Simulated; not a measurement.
# 1T-NiSSe monolayer: gap against applied field, fitted and tested on a withheld row

System: 1T-NiSSe monolayer, 1 Se, 1 Ni and 1 S in the cell. Cell as run: a = 3.405, b = 3.405, c = 20.438 Å, angles 90.0, 90.0, 120.0°, 3 atoms. From the study “1T-NiSSe monolayer in a perpendicular field”.

Method: plane-wave DFT, PBE-D3(BJ), built-in PAW; response to a field along the normal, atoms held. Semilocal functionals give gaps that are too small, and excitons are not included. The main runs have no spin polarisation; a magnetic state could lie lower and would change these results. Spin-orbit coupling is left out.

The smaller of the gaps on the path and on the k-mesh, counted as 0 under 0.03 eV.

Results; the value marked ? is withheld:

```csv
applied field (V/Å),gap (eV)
-0.2,0.2533
-0.1,0.2525
0,0.2518
0.1,0.2511
0.2,?
0.35,0.2495
```

What gap should the row at applied field = 0.2 V/Å hold? Fit a suitable law to the other rows.

**Law.** A field shifts band edges to first order where they sit on different layers and to second order through mixing, so the gap is fitted as a parabola in the field. In symbols, E_g = c0 + c1 F + c2 F², with gap in eV.

**Fit.** Least squares on 5 rows gives c0 = 0.251791, c1 = -0.0071444 and c2 = 0.0017245.

```csv
applied field (V/Å),computed,fit,computed − fit
-0.2,0.2533,0.25329,0.00001
-0.1,0.2525,0.25252,-0.00002
0,0.2518,0.25179,0.00001
0.1,0.2511,0.25109,0.00001
0.35,0.2495,0.24950,0.00000
```

The linear term is -0.00714 eV per V/Å and the quadratic one 0.00172 eV per (V/Å)².

**Prediction.** At applied field = 0.2 V/Å the law predicts 0.25043 eV. The computed value is 0.2504 eV, within one unit of its last digit of the prediction. The row lies between fitted rows, so this is an interpolation. The miss is of the size of the rounding of the printed values.

Wall times in the study that this comes from, which may hold more runs than are used here (PBE-D3(BJ), NiSeS, 3 atoms, k-mesh 18×18×1, cutoff 420 eV), all on 2 threads of Arm Neoverse V2, shared host:

| run | runs | wall time |
| --- | --- | --- |
| SCF, bands and DOS | 2 | 29 to 31 s each |
| SCF and bands | 4 | 19 s each |

[Logs are printed without paths, hosts, clocks, repeated set-up lines and the standing remarks that a program may print on its own settings, such as how far it seeks lower states.]

[Hosts, paths, dates, database ids (printed as entryN), source tags and the programs' standing remarks are cut or masked in the printed files.]

[Maps of the electrostatic potential energy from the program leave out the sawtooth potential of an applied field or a dipole correction, so their vacuum need not be flat; planar profiles and work functions include it.]
